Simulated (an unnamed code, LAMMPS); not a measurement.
# Amorphous Si (128 atoms): cost and accuracy of settings, part 3 of 3

Aim: see how far forces, energy and pressure of amorphous Si (128 atoms) move when the settings change, and what each change costs. A setting counts as converged where the r.m.s. difference of forces stays under 1 % of the r.m.s. force.

unnamed code; Kohn-Sham DFT, PBE, PAW (set soft_2), plane waves.

The cell: 128 Si. The quench rate of 50 K/ps far exceeds what a furnace or splat quench reaches. The starting topology of bonds comes from the classical model. Only the Γ point is sampled in the main run, in a cell whose shortest periodic width is 14 Å.

So far. Step 9 (K-mesh 2×2×2): Forces differ from the reference by 98 meV/Å r.m.s., 18 % of their size, far over a tolerance of 1 %; the energy by -2.7 meV/atom and the pressure by +0.059 GPa. It took 11 min and 10 cycles; the reference's time can't be set against it, since the two runs asked for unlike analyses. This is the tighter run, so the reference isn't converged in this setting (nor is this run shown to be).

### 11. Spin polarised

Spin is switched on, but no starting moments are typed.

This step: Kohn-Sham DFT, PBE, PAW (set soft_2), plane waves (unnamed code).

The input, input.yaml:

```yaml
crystal:
  lattice:
    - [13.705, 0.0, 0.0]
    - [0.0, 13.705, 0.0]
    - [0.0, 0.0, 13.705]
  atoms:
    [... the 128 atom lines of step 3 ...]
kpoints:
  mp_grid: { grid: [1, 1, 1] }
hamiltonian:
  xc: pbe
scf:
  occupations: { method: gaussian, width: 0.025 }
  lower_state_search: "off"
output:
  forces: true
  stress: true
  populations: intrinsic
  dos:
    method: { smearing: { sigma: 0.08 } }
    de: 0.1
    projected: { site_lists: { Si: [Si] } }
  eigenvalues: true
magnetization:
  spin_polarized: true
```

Started as:

```sh
$ dft run input.yaml --threads 4 --pin off --max-ram 8192MiB --backend cpu --events-out ev --progress --plain --runs-dir out
```

Numbers of over 12 decimals in the logs are rounded to 6 here.

The log of the run:

```text
[...]
Crystal: 128 atoms, lattice volume = 2574.169 Å³
Basis set: ecut = 420 eV, 50301 PW (Γ), exchange–correlation on 192×192×192 points (8 copies of the dense FFT grid, shifted against one another)
Bands: 384, of which v1, the nominal top of the filled ones, is band 256 counted from 1 (255 counted from 0)
Symmetry: 1 space group operations
[...]
k-points: 1
[...]
SCF iter   1: F=—  HF=-81343.441988 eV  |F-HF|=—  |Δ(HF+E_count)|=         —  Δρ=1.95e-2 (↑1.95e-2 ↓1.95e-2)  dr2=4.93e1  dr2_m=0.00e0  M=0.000 μB ∫|m|=0.000 μB  β_m=0.30  ethr=3.10e-3  ⟨swp⟩=6.0  Hψ=1765  notcnv=0  defer=48
[...]
spin=Collinear: Resta preconditioning applied to the charge; magnetization (m = ρ↑ − ρ↓) channel mixes plain (no charge-response kernel on spin).
SCF iter   2: F=—  HF=-81338.055596 eV  |F-HF|=—  |Δ(HF+E_count)|=    5.39e0  Δρ=1.44e-2 (↑1.44e-2 ↓1.44e-2)  dr2=2.36e1  dr2_m=0.00e0  M=0.000 μB ∫|m|=0.000 μB  β_m=0.65  ethr=3.10e-3  ⟨swp⟩=1.0  Hψ=442  notcnv=0  defer=58
SCF iter   3: F=—  HF=-81333.610268 eV  |F-HF|=—  |Δ(HF+E_count)|=    4.45e0  Δρ=3.36e-3 (↑3.36e-3 ↓3.36e-3)  dr2=1.38e1  dr2_m=0.00e0  M=0.000 μB ∫|m|=0.000 μB  β_m=0.57  ethr=3.10e-3  ⟨swp⟩=4.0  Hψ=533  notcnv=0  defer=58
[...]
SCF iter  20: F=—  HF=-81332.797124 eV  |F-HF|=—  |Δ(HF+E_count)|=   1.91e-7  Δρ=6.94e-7 (↑6.94e-7 ↓6.94e-7)  dr2=2.64e-7  dr2_m=0.00e0  M=0.000 μB ∫|m|=0.000 μB  β_m=0.56  ethr=5.41e-10  ⟨swp⟩=2.0  Hψ=337  notcnv=0  defer=112
SCF iter  21: F=-81332.797124 eV  HF=-81332.797124 eV  |F-HF|=4.30e-8  |Δ(HF+E_count)|=   7.92e-8  Δρ=3.34e-7 (↑3.34e-7 ↓3.34e-7)  dr2=8.12e-8  dr2_m=0.00e0  M=0.000 μB ∫|m|=0.000 μB  ethr=1.95e-11  ⟨swp⟩=16.0  Hψ=2478  notcnv=0
SCF 1 converged in 21 iterations: F = -81332.797124 eV  dr2 = 8.12e-8
[...]
SCF converged after 21 iterations
Magnetization: 0.0000 μB (256.0000 up, 256.0000 down)
Absolute magnetization: 0.0000 μB (∫|ρ↑−ρ↓|)
[...]
Per-site moments (μB) at R_I (Å): [(0.0, 0.981415), (0.0, 0.986327), (0.0, 0.959073), (0.0, 0.955953), (0.0, 0.989424), (0.0, 0.958026), (0.0, 0.972728), (0.0, 0.952141), [...]
Free energy (F): -81332.797124 eV
[...]
Internal energy: -81332.790961 eV  (E = F + TS)
E sigma→0 (E₀):  -81332.794043 eV
Entropy (-TS):   -0.006162 eV (-0.048 meV/atom)
Fermi energy:    6.457322 eV
[...]
Σ components = -81332.797124   (vs F -81332.797124, Δ=0.00e0)
--- Forces (eV/Å), atoms counted from 1 ---
  atom   1  Si    -0.03782584    -0.30543817    -0.26320683
  atom   2  Si    -0.23807328     0.38315131     0.10484780
  atom   3  Si     0.44639088     0.34665465    -0.24543551
  atom   4  Si    -1.24706429     0.23875023    -0.03172859
[...]
atom 128  Si     0.12964232     0.14305144     0.35163208
  max |Σ_I F_I| component: 9.83e-6 eV/Å
--- Stress (GPa, compression-positive) ---
       -0.568675      -1.145339       0.600248
       -1.145339      -0.569041       1.220107
        0.600248       1.220107       0.170968
  P = ⅓ Tr σ = -0.3222 GPa (-3.222 kbar)
--- Band table (eV) ---
[...]
--- intrinsic populations: 128 sites ---
  site symbol       q [e]    m [muB]
     0     Si      4.0480     0.0000
     1     Si      4.0021     0.0000
     2     Si      3.9533     0.0000
[...]
127     Si      3.9720     0.0000
  spilling = -0.000000 (of n_electrons = 512.000000)
```

Elapsed: 80 s, on 4 threads of Arm Neoverse V1, shared host; peak memory 4.6 GiB.

The program notes that spin was on with no starting moments.

Keys that differ from the reference: magnetization.spin_polarized = true and scf.lower_state_search = "off".

Forces differ from the reference by 0.007 meV/Å r.m.s., 0.0012 % of their size. It took 80 s and 21 cycles; the reference's time can't be set against it, since the two runs asked for unlike analyses. The run ended on the unpolarised solution; from a start without moments that doesn't show that none is preferred.

Read from the output:

```yaml
free_energy: -81332.7971 eV
free_energy_per_atom: -635.4125 eV/atom
scf_cycles: 21
pressure: -0.3222 GPa
r_m_s_force_component: 0.5391 eV/Å
longest_force: 1.697 eV/Å
fermi_energy: 6.457 eV
levels_partly_filled_by_over_2_per_cent: 4
```

Length of the force by element and coordination:

```tsv
element	coordination	atoms	mean length of the force (eV/Å)	spread	least	most
Si	all	128	0.871	0.338	0.278	1.70
Si	3	1	1.15	0	1.15	1.15
Si	4	100	0.888	0.343	0.281	1.70
Si	5	27	0.797	0.309	0.278	1.53
```

Intrinsic-atomic-orbital charges by element and coordination:

```tsv
element	coordination	atoms	mean charge (e)	spread	least	most
Si	all	128	0	0.0313	-0.126	0.0631
Si	3	1	-0.02	0	-0.02	-0.02
Si	4	100	0.0043	0.0302	-0.126	0.0631
Si	5	27	-0.0153	0.0307	-0.0731	0.0605
```

Density of states as counts of states in windows of 0.5 eV (from the Fermi level), total and the larger projections:

```tsv
from (eV)	to (eV)	total up	total down	Si p	Si s
-10	-9.5	9.6	9.6	6.8	12.3
-9.5	-9	11.9	11.9	8.7	15.1
-9	-8.5	10.4	10.4	8.1	12.7
-8.5	-8	7.4	7.4	6.4	8.5
-8	-7.5	6.6	6.6	6.2	7.0
-7.5	-7	6.4	6.4	6.0	6.6
-7	-6.5	10.1	10.1	10.0	10.0
-6.5	-6	9.5	9.5	10.5	8.4
-6	-5.5	9.9	9.9	12.0	7.5
-5.5	-5	9.9	9.9	13.7	6.0
-5	-4.5	8.9	8.9	14.0	3.7
-4.5	-4	13.7	13.7	23.5	3.6
-4	-3.5	17.3	17.3	30.5	3.7
-3.5	-3	15.8	15.8	28.0	3.2
-3	-2.5	15.8	15.8	28.2	2.8
-2.5	-2	17.3	17.3	31.1	2.8
-2	-1.5	14.7	14.7	26.2	2.6
-1.5	-1	11.9	11.9	20.8	2.3
-1	-0.5	11.7	11.7	19.7	3.0
-0.5	0	10.0	10.0	15.7	3.3
0	0.5	11.5	11.5	17.1	4.4
0.5	1	12.6	12.6	17.5	5.5
1	1.5	14.3	14.3	19.0	6.3
1.5	2	16.9	16.9	22.2	6.8
2	2.5	18.1	18.1	23.7	6.5
2.5	3	19.2	19.2	24.7	5.8
```

The curve was stored every 0.100 eV, coarse against its broadening of 0.08 eV, so these counts are rough.

Between -13 and -10 eV lie 56 more states.

The levels nearest the highest filled one (over half full), pooled over k-points and spins:

```tsv
level less the highest filled one (eV)	occupation
-0.0789	1
-0.0789	1
-0.0454	1
-0.0454	1
0	0.961
0	0.961
0.0634	0.034
0.0634	0.034
0.077	0.005
0.077	0.005
0.110	0
0.110	0
```

### 12. Changed: scf.occupations.method = "cold" and scf.occupations.width = 0.15

Changed here: scf.occupations.method = "cold" and scf.occupations.width = 0.15.

input.yaml, the sections that differ from step 11:

```yaml
scf:
  occupations: { method: cold, width: 0.15 }
output:
  forces: true
  stress: true
  populations: true
  dos:
    method: { smearing: { sigma: 0.15 } }
    de: 0.1
    projected: { site_lists: { Si: [Si] } }
  eigenvalues: true
# crystal, kpoints, hamiltonian: as in step 11
# magnetization: removed
```

The log of the run:

```text
[...]
Crystal: 128 atoms, lattice volume = 2574.169 Å³
Basis set: ecut = 420 eV, 50301 PW (Γ), exchange–correlation on 192×192×192 points (8 copies of the dense FFT grid, shifted against one another)
Bands: 384, of which v1, the nominal top of the filled ones, is band 256 counted from 1 (255 counted from 0)
Symmetry: 1 space group operations
[...]
k-points: 1
[...]
SCF iter   1: F=—  HF=-81332.929749 eV  |F-HF|=—  |Δ(HF+E_count)|=         —  Δρ=3.77e-3  dr2=1.09e0  ethr=1.77e-3  ⟨swp⟩=7.0  Hψ=1927  notcnv=0
[...]
SCF iter   9: F=—  HF=-81332.793969 eV  |F-HF|=—  |Δ(HF+E_count)|=   6.13e-7  S|Δr|=    0.00e0  Δρ=1.43e-6  dr2=2.90e-7  ethr=3.71e-10  ⟨swp⟩=2.0  Hψ=413  notcnv=0
SCF iter  10: F=-81332.793969 eV  HF=-81332.793969 eV  |F-HF|=1.75e-9  |Δ(HF+E_count)|=   1.11e-7  S|Δr|=    0.00e0  Δρ=5.61e-7  dr2=4.36e-8  ethr=1.95e-11  ⟨swp⟩=14.0  Hψ=2396  notcnv=0
SCF 1 converged in 10 iterations: F = -81332.793969 eV  dr2 = 4.36e-8
[...]
SCF converged after 10 iterations
[...]
Free energy (F): -81332.793969 eV
[...]
Internal energy: -81332.748295 eV  (E = F + TS)
E sigma→0 (E₀):  -81332.778744 eV
Entropy (-TS):   -0.045674 eV (-0.357 meV/atom)
Fermi energy:    6.450182 eV
Step filling:    the computed levels leave a gap of 0.0817 eV = 0.5 smearing widths at the electron count; against every level under it full and every level over it empty, smearing changes F+E_penalty+E_count by +12.486 meV and its σ→0 estimate by +27.710 meV
[...]
Σ components = -81332.793969   (vs F -81332.793969, Δ=0.00e0)
--- Forces (eV/Å), atoms counted from 1 ---
  atom   1  Si    -0.04470256    -0.28536605    -0.26914305
  atom   2  Si    -0.22165890     0.36875336     0.10082549
  atom   3  Si     0.43230247     0.39120200    -0.21106326
  atom   4  Si    -1.23928299     0.24089675    -0.05070512
[...]
atom 128  Si     0.12917606     0.15140362     0.36134825
  max |Σ_I F_I| component: 2.57e-5 eV/Å
--- Stress (GPa, compression-positive) ---
       -0.603729      -1.104171       0.592642
       -1.104171      -0.596791       1.299835
        0.592642       1.299835       0.163293
  P = ⅓ Tr σ = -0.3457 GPa (-3.457 kbar)
--- Band table (eV) ---
[...]
--- Löwdin populations: 128 sites ---
  site symbol       q [e]
     0     Si      3.9794
     1     Si      3.9585
     2     Si      3.8968
[...]
127     Si      3.9265
  spilling = 0.013209 (of n_electrons = 512.000000)
```

It took 45 s on 4 threads; peak memory 2.8 GiB.

Forces differ from the reference by 29 meV/Å r.m.s., 5.4 % of their size, far over a tolerance of 1 %; the pressure by -0.024 GPa.

### 13. What each setting buys

Each row is set against the plane-wave reference (Kohn-Sham DFT, PBE, PAW (set soft_2), plane waves; r.m.s. force component 0.539 eV/Å). Energies are set beside the reference only for runs with its functional, potentials and electron count. The program adds a Pulay correction for the finite basis to its stress, so pressure follows the cutoff otherwise than in a code without one. Times are for 4 threads of Arm Neoverse V1, shared host. The reference's time includes grids, which some other runs skip.

```tsv
run	Δ force, r.m.s. (meV/Å)	share of r.m.s. force (%)	Δ energy (meV/atom)	Δ pressure (GPa)	cycles	time	host memory (GiB)
reference	-	-	-	-	9	48 s	2.8
support functions medium	0.418	0.0776	-0.344	0.0154	11	91 s	2.4
own harder PAW set (460 eV)	1.07	0.198	-	0.0122	18	66 s	3.1
cutoff 500 eV	0.066	0.0122	-0.153	-5.0e-4	9	56 s	3.4
cutoff 600 eV	0.067	0.0124	-0.210	-0.0012	9	74 s	4.6
functional BLYP	93.2	17.3	-	3.89	9	44 s	2.8
k-mesh 2×2×2	97.6	18.1	-2.73	0.0591	10	11 min	7.3
dispersion D4 ‡	38.8	7.20	-	-2.25	9	44 s	2.8
spin polarised §	0.007	0.0012	0	0	21	80 s	4.6
scf.occupations.method = "cold" and scf.occupations.width = 0.15	29.1	5.40	0.0246	-0.0235	10	45 s	2.8
```

‡ The program warns that the dispersion model switches parameters near this geometry, so part of these differences may be an artefact. § No starting moments were typed, so this run doesn't test for magnetism.

### 14. The reference in detail

The comparisons rest on this run, so its electronic structure is set out here.

Neighbours are counted within 2.77 Å (Si-Si).

Length of the force by element and coordination:

```tsv
element	coordination	atoms	mean length of the force (eV/Å)	spread	least	most
Si	all	128	0.871	0.338	0.278	1.70
Si	3	1	1.15	0	1.15	1.15
Si	4	100	0.888	0.343	0.281	1.70
Si	5	27	0.797	0.309	0.278	1.53
```

The mean of these charges, 0.053 e, is only the charge that the projection spills.

Löwdin charges by element and coordination (they lack the spilled electrons, 0.053 e an atom on average):

```tsv
element	coordination	atoms	mean charge (e)	spread	least	most
Si	all	128	0.0528	0.0297	-0.0494	0.128
Si	3	1	0.0358	0	0.0358	0.0358
Si	4	100	0.0568	0.0284	-0.0494	0.128
Si	5	27	0.0386	0.0306	-0.0106	0.122
```

Density of states as counts of states in windows of 1 eV (from the Fermi level), total and the larger projections:

```tsv
from (eV)	to (eV)	total	Si p	Si s
-14	-13	0.0	0.0	0.0
-13	-12	7.5	1.5	5.9
-12	-11	24.7	7.3	17.3
-11	-10	24.1	8.1	15.8
-10	-9	43.0	15.5	27.3
-9	-8	35.7	14.4	21.1
-8	-7	26.2	12.2	13.8
-7	-6	39.0	20.4	18.3
-6	-5	39.6	25.7	13.5
-5	-4	45.3	37.5	7.3
-4	-3	66.2	58.5	6.9
-3	-2	66.0	59.2	5.7
-2	-1	53.2	47.0	4.9
-1	0	43.4	35.3	6.3
0	1	48.2	34.5	9.9
1	2	62.5	41.2	13.1
2	3	74.6	48.3	12.3
```

The levels nearest the highest filled one (over half full), pooled over k-points and spins:

```tsv
level less the highest filled one (eV)	occupation
-0.296	2
-0.181	2
-0.142	2
-0.0789	2
-0.0454	2
0	1.92
0.0634	0.068
0.077	0.01
0.110	0
0.199	0
0.22	0
0.272	0
```

Electrostatic potential energy in the ac plane at fractional y = 0.389, with atoms of Si within 0.2 Å of it. With pseudopotentials it is smooth inside the atoms' cores, unlike the true potential.

Ten even steps from '0' (-46 eV) to '9' (10 eV), each cell a mean:
```
998766899988899999999999999998778999999
999989999987678999999999999985336899999
999999999886568999999999999986336899999
999998655788889999999999999998888876678
999985100379999999999999999999999720027
999986200489999999999999999999999720027
999998767889999888999999999999999976679
999999986568997434789999986568999999999
987889840004884000379999873247999999999
621268851015886312689999987678999999998
510058987678999888899998888999999999998
865689999866789976568985336899999999999
888899998520378840015874115899999999999
434789998632478840015887567899999999987
000489999887899987678999999999999999984
323689999999999999999999999998889999986
888999999999999999999999999863126898777
799999999999999999999999999850004774113
689999999888889999999999999875347872001
899999999987678999999999988888899987556
999999999998889999998888875689999999999
999999999999999999998778877789999999999
998877899999999999999889999999999999999
997545799988999999999999999999999999999
```
Columns run along a (13.7 Å; values clipped at the 3rd and 97th percentile), rows up along c (13.7 Å). Atoms in or near the plane, at fractional coordinates: Si at (0.78, 0.27), Si at (0.24, 0.62), Si at (0.91, 0.79), Si at (0.46, 0.45), Si at (0.42, 0.63), Si at (0.94, 0.23), Si at (0.03, 0.39), Si at (0.19, 0.79).

Valence density in the ac plane at fractional y = 0.389, with atoms of Si within 0.2 Å of it. It is the smooth field of the valence electrons, not physical close to the nuclei.

Ten even steps from '0' (0.01 e/Å³) to '9' (0.51 e/Å³), each cell a mean:
```
124565432357753100000000001246764210000
112333222368974200000000001369876421000
122222233567654210000000001246667643221
333345557886433221100000000123456776554
533467524874222222110000000001124663367
322246545752112343211000001111113563356
111123689852123466421001123432112456543
111112479875445677631001257875321222211
344444674247777413542001356776321111112
665687775467766657742112357653210001124
763476556887544578642223576531100011235
677653234787644567765566667521000012345
677532235765677774258998568642100012345
767643346876676774357766677643211111246
324753334554433345543222234444321111246
866542111111100111110000011356653212358
864211111111000000000000001367666555679
642101123333222110000000002464248998557
531001235666665431100000113578667787335
421111124567788642111223445666433345666
221222112344555322123467887653210012333
123444211122322111123578886532100000011
125787532222211000012344433221100000000
125788643334431000000111111122221000000
```
Columns run along a (13.7 Å), rows up along c (13.7 Å). Atoms in or near the plane, at fractional coordinates: Si at (0.78, 0.27), Si at (0.24, 0.62), Si at (0.91, 0.79), Si at (0.46, 0.45), Si at (0.42, 0.63), Si at (0.94, 0.23), Si at (0.03, 0.39), Si at (0.19, 0.79).

Löwdin charges run from -0.05 to +0.13 e, about a mean that is the spilled charge alone. Within 0.4 eV of the Fermi level the largest share is Si p (81 % of the projected weight).

### 15. Structure statistics

These statistics describe the geometry on which the runs were made.

Density 2.32 g/cm³, 20.11 Å³ an atom.

Pair distribution function in bins of 0.1 Å:

```tsv
r (Å)	total
2.15	0.00
2.25	0.68
2.35	4.58
2.45	4.39
2.55	1.75
2.65	0.11
2.75	0.00
2.85	0.03
2.95	0.23
3.05	0.48
3.15	0.45
3.25	0.61
3.35	0.56
3.45	1.11
3.55	1.09
3.65	1.26
3.75	1.36
3.85	1.92
3.95	1.73
4.05	1.78
4.15	1.25
4.25	1.04
4.35	0.78
4.45	0.69
4.55	0.95
4.65	0.70
4.75	0.95
4.85	0.84
4.95	0.71
5.05	0.87
5.15	0.84
5.25	0.86
5.35	0.89
5.45	0.98
5.55	1.03
5.65	1.11
5.75	1.09
5.85	1.05
5.95	0.97
6.05	1.09
6.15	1.23
6.25	0.97
6.35	0.99
6.45	1.02
```

Bonds by pair of elements; cutoffs follow the first minimum of g(r), held within bounds set by covalent radii, and pairs that aren't listed don't count as bonded:

```tsv
pair A-B	cutoff (Å)	bonds	mean length (Å)	spread (Å)	shortest (Å)	B about A	A about B
Si-Si	2.77	269	2.42	0.076	2.23	4.20	4.20
```

How many atoms have how many bonded neighbours:

```tsv
element	mean	3	4	5
Si	4.20	1	100	27
```

Bond angles (no mean is given where the spread exceeds 20°):

```tsv
angle	count	mean (°)	spread (°)
Si-Si-Si	873	107	19.8
```

Bond length by coordination (bonds to H left out):

```tsv
element	coordination	atoms	mean bond length (Å)
Si	3	1	2.34
Si	4	100	2.41
Si	5	27	2.46
```

Rings of the network by King's shortest-path rule, up to 12 atoms, one path for each pair of neighbours; H, halogens, alkali and alkaline-earth atoms are left out, and the last column divides by all other atoms, bonded or not:

```tsv
ring size (atoms)	rings	per network atom
3	8	0.062
4	17	0.133
5	79	0.617
6	117	0.914
7	59	0.461
8	17	0.133
```

The first maximum of g(r) stands at about 2.4 Å. By these cutoffs 78 % of Si atoms have 4 bonded neighbours. Bonds at Si atoms with 4 neighbours average 2.41 Å, against 2.46 Å at those with 5. Rings of 6 atoms are the most common (39 % of those counted); sizes run from 3 to 8.

The surroundings of Si67, which has 5 bonded neighbours where the commonest count for Si is 4, nearest first, numbered as they follow in the input and with coordinates relative to it.

```tsv
atom	x	y	z	distance (Å)	bonds	Löwdin charge (e)	Fx	Fy	Fz (eV/Å)
Si67	0.00	0.00	0.00	0.00	5	-0.01	-0.18	0.51	-0.29
Si57	-1.18	0.00	-2.08	2.39	4	0.11	0.08	1.58	-0.01
Si58	2.06	1.21	0.35	2.41	4	0.07	-0.16	0.46	-0.38
Si35	-1.64	1.79	0.47	2.47	4	0.08	-0.37	-1.20	-0.40
Si81	0.39	0.12	2.49	2.52	4	0.13	-0.27	-0.11	0.32
Si14	-1.34	-1.47	1.66	2.59	5	0.03	0.06	-0.23	0.44
Si55	2.23	-2.35	0.07	3.23	5	0.01	-0.85	-0.65	0.14
Si124	-2.61	-2.23	-0.27	3.44	4	0.07	-0.53	0.06	-0.16
Si123	0.52	-2.92	1.85	3.50	4	0.06	0.54	0.04	0.58
Si90	2.51	-1.35	-2.12	3.55	4	0.01	0.22	0.37	-0.60
Si29	-0.77	2.37	2.54	3.56	5	0.02	0.61	0.19	0.54
Si26	3.46	-0.58	0.97	3.64	4	0.09	0.26	0.99	0.32
```

The column of bonds counts only the pairs Si-Si within 2.77 Å; other neighbours, such as metal atoms beside each other in a compound, aren't counted, and periodic images can show an atom twice.

### 16. Outcome

* free energy per atom: -635.4125 eV/atom
* pressure: -0.3222 GPa
* r.m.s. force component: 0.5391 eV/Å
* wall time of the 10 DFT runs: 20 min

**Reading.** Tightening the reference moves its forces by 0.012 % with a cutoff of 600 eV and 18 % with the k-mesh 2×2×2, so it isn't converged in k-sampling. Of the other numerical variants, support functions medium (0.078 %) stays within 1 % of the reference; scf.occupations.method = "cold" and scf.occupations.width = 0.15 (5.4 %) lies over 1 %. Dispersion D4 (7.2 %) is in doubt, since the dispersion model switches parameters near this geometry. Among the changes of functional, dispersion, potentials or spin set against this reference that can be judged, functional BLYP moves the forces most, by 93 meV/Å r.m.s. (17 %). Left aside here: dispersion D4 (39 meV/Å) and spin polarised (0.007 meV/Å). At 128 atoms the run with support functions medium takes roughly 1.9 times the time of plane waves (whose run also made extra analyses, so the like-for-like ratio is larger), in 11 SCF cycles against 9. Differences between support functions and plane waves include what basis error the plane-wave run still has.

Counting bands leaves a spacing of only 0.063 eV (at Γ alone), which the smearing bridges: 2 levels are partly filled by over 2 %, so a gap, if any, is small at this level. With the cutoffs above, 78 % of Si atoms have 4 bonded neighbours.

What to keep in mind: In the spin-polarised runs the search for a state of lower energy was switched off. The force components of 0.54 eV/Å r.m.s. hold both thermal displacement and the mismatch between the potential that made the cell and DFT. The pressure of a single frame lacks the kinetic term.

Calculation beside experiment:

```tsv
quantity	measured	this cell	difference	method of the measurement
number of Si about Si	3.9	4.20	+7.8 %	X-ray diffraction
```

The cell differs from the measured neighbour counts by up to 7.8 %. The network comes from the model that made the cell; DFT did not move the atoms, so distances and counts test that model. Our coordination numbers hang on a cutoff, and experiments count neighbours in their own ways.

[Logs are printed without paths, hosts, clocks, repeated set-up lines and the standing remarks that a program may print on its own settings, such as how far it seeks lower states.]

[Hosts, paths, dates, database ids (printed as entryN), source tags and the programs' standing remarks are cut or masked in the printed files.]
